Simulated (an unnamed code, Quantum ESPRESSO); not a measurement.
## Ba3Si (Pm-3m): faulty phonon inputs

Wanted: the program's answer to mistakes in the inputs for Ba3Si (Pm-3m).

Program: Quantum ESPRESSO 7.5. Level of theory: DFT PBE, scalar-relativistic, plane waves, PseudoDojo norm-conserving pseudopotentials. Results are calculated unless marked as measured.

Report form: the programs' logs are mostly left out.

The structure was built from a prototype and need not be the compound's stable phase.

## (1) The starting structure

Symmetry: Pm-3m, No. 221, cubic system. The conventional cell has a = 5.383 Å, b = 5.383 Å, c = 5.383 Å, α = 90.00°, β = 90.00°, γ = 90.00°. Nearest to Si lie 12 Ba at 3.81 Å. Nearest to Ba lie 8 Ba at 3.81 Å and 4 Si at 3.81 Å. Farther neighbours are not listed.

As a file:

```cif
data_structure
_symmetry_space_group_name_H-M 'P 1'
_symmetry_Int_Tables_number 1
_cell_length_a 5.3831
_cell_length_b 5.3831
_cell_length_c 5.3831
_cell_angle_alpha 90.000
_cell_angle_beta 90.000
_cell_angle_gamma 90.000
_cell_volume 155.99
loop_
_atom_site_label
_atom_site_type_symbol
_atom_site_fract_x
_atom_site_fract_y
_atom_site_fract_z
_atom_site_occupancy
Si1 Si 0.00000 0.00000 0.00000 1
Ba2 Ba 0.00000 0.50000 0.50000 1
Ba3 Ba 0.50000 0.00000 0.50000 1
Ba4 Ba 0.50000 0.50000 0.00000 1
```

## (2) Ground state

Perturbation theory inherits every error of the wavefunctions, so the threshold is set near the limit of the arithmetic. Occupations are smeared.

Contents of scf.in:

```
 &control
    calculation='scf',
    prefix='x',
    outdir='./tmp',
    pseudo_dir='./pseudo',
    tprnfor=.true.,
    tstress=.true.,
 /
 &system
    ibrav=1,
    celldm(1)=10.17262922,
    nat=4,
    ntyp=2,
    ecutwfc=57.0,
    occupations='smearing',
    smearing='mv',
    degauss=0.02,
 /
 &electrons
    conv_thr=1.0d-12,
    mixing_beta=0.7,
    electron_maxstep=100,
 /
ATOMIC_SPECIES
 Si     28.0850  Si.upf
 Ba    137.3270  Ba.upf
ATOMIC_POSITIONS crystal
 Si     0.000000000   0.000000000   0.000000000
 Ba     0.000000000   0.500000000   0.500000000
 Ba     0.500000000   0.000000000   0.500000000
 Ba     0.500000000   0.500000000   0.000000000
K_POINTS automatic
 6 6 6 0 0 0
```

Command:

```sh
$ OMP_NUM_THREADS=1 mpirun -n 4 pw.x -nk 4 -in scf.in > scf.out
```

Wall time 22 s (4 MPI ranks of Intel Xeon 6975P-C (Granite Rapids), shared host).

This step gave:

```
volume per atom   : 39.00 Å³
pressure          : 0 GPa
gap on the k-mesh : 0 eV
```

The cell stands at 0 GPa, close enough for phonons.

## (3) Zone-centre response

At q = 0 one unit cell holds all displacements; symmetry groups them into irreducible representations that are solved one by one. With smeared occupations no response to a homogeneous field can be asked.

Contents of ph.in:

```
phonons
 &inputph
    prefix='x',
    outdir='./tmp',
    fildyn='g.dyn',
    tr2_ph=1.0d-18,
    alpha_mix(1)=0.4,
    nmix_ph=8,
 /
0.000000000000 0.000000000000 0.000000000000
```

Command:

```sh
$ OMP_NUM_THREADS=1 mpirun -n 4 ph.x -nk 4 -in ph.in > ph.out
```

Elapsed: 6 min, on 4 MPI ranks; 24 min of CPU time.

This step gave:

```
largest acoustic frequency at the zone centre before the sum rule : -0.42 cm⁻¹
highest optical zone-centre mode (no LO-TO term)                  : 94.01 cm⁻¹
lowest optical zone-centre mode                                   : -19.28 cm⁻¹
```

The acoustic modes at Γ come out as far as 0.4 cm⁻¹ from zero, where they should vanish, a small numerical error. The lowest optical mode is imaginary, 19i cm⁻¹, an instability at this level and on this k mesh.

## (4) Self-consistent run for the response: a cutoff far too low

scf.in: that of step 2 with these lines changed.

```diff
@@ -13,3 +13,3 @@
     ntyp=2,
-    ecutwfc=57.0,
+    ecutwfc=6.0,
     occupations='smearing',
@@ -19,5 +19,5 @@
  &electrons
-    conv_thr=1.0d-12,
+    conv_thr=1.0d-10,
     mixing_beta=0.7,
-    electron_maxstep=100,
+    electron_maxstep=60,
  /
```

Command:

```sh
$ OMP_NUM_THREADS=1 mpirun -n 4 pw.x -nk 4 -in scf.in > scf.out
```

Wall time 1.2 s (4 MPI ranks); 4.1 s of CPU time.

The program raised no error, yet the settings are not those of a careful run.

The fault: a cutoff far too low; the pressure is -36.11 GPa against 0 GPa in the sound run.

The basis can't describe the potentials; the cutoff belongs at or above the value recommended for the files.

## (5) Linear response at Γ: a cutoff far too low

The response is run on the faulty ground state of the step before.

It starts from a fresh copy of the ground state of step 4.

ph.in: that of step 3 with these lines changed.

```diff
@@ -4,3 +4,3 @@
     outdir='./tmp',
-    fildyn='g.dyn',
+    fildyn='b.dyn',
     tr2_ph=1.0d-18,
@@ -8,2 +8,3 @@
     nmix_ph=8,
+    niter_ph=50,
  /
```

Command:

```sh
$ OMP_NUM_THREADS=1 mpirun -n 4 ph.x -nk 4 -in ph.in > ph.out
```

Wall time 6.4 s (4 MPI ranks).

The program raised no error, yet the settings are not those of a careful run.

The fault: a cutoff far too low; the modes run from -54 to 50 cm⁻¹, where the sound run has -19 to 94 cm⁻¹.

The basis can't describe the potentials; the cutoff belongs at or above the value recommended for the files.

## (6) Zone-centre response: electron-phonon sums without their files

A fault is put into the input on purpose.

It starts from a fresh copy of the ground state of step 2.

ph.in: that of step 5 with these lines changed.

```diff
@@ -8,3 +8,3 @@
     nmix_ph=8,
-    niter_ph=50,
+    electron_phonon='interpolated',
  /
```

Elapsed: 0.94 s, on 4 MPI ranks.

The program refused the input: “Error in routine phq_readin (1)”.

The fault: electron-phonon sums without their files.

The sums need a metal and the stored change of the potential (fildvscf).

## (7) Outcome

```json
{"A cutoff far too low (pw.x)": "ran to the end; the pressure is -36.11 GPa against 0 GPa in the sound run", "A cutoff far too low (ph.x)": "ran to the end; the modes run from -54 to 50 cm⁻¹, where the sound run has -19 to 94 cm⁻¹", "Electron-phonon sums without their files (ph.x)": "refused: Error in routine phq_readin (1)"}
```

What this shows: An error message ends the chain for electron-phonon sums without their files. It runs on without an error for a cutoff far too low; there the results, not the exit status, have to be read.

[Host names and launcher messages were left out of these logs when they were recorded.]

[Logs are printed without paths, hosts, clocks, repeated set-up lines and the standing remarks that a program may print on its own settings, such as how far it seeks lower states.]

[Hosts, paths, dates, database ids (printed as entryN), source tags and the programs' standing remarks are cut or masked in the printed files.]
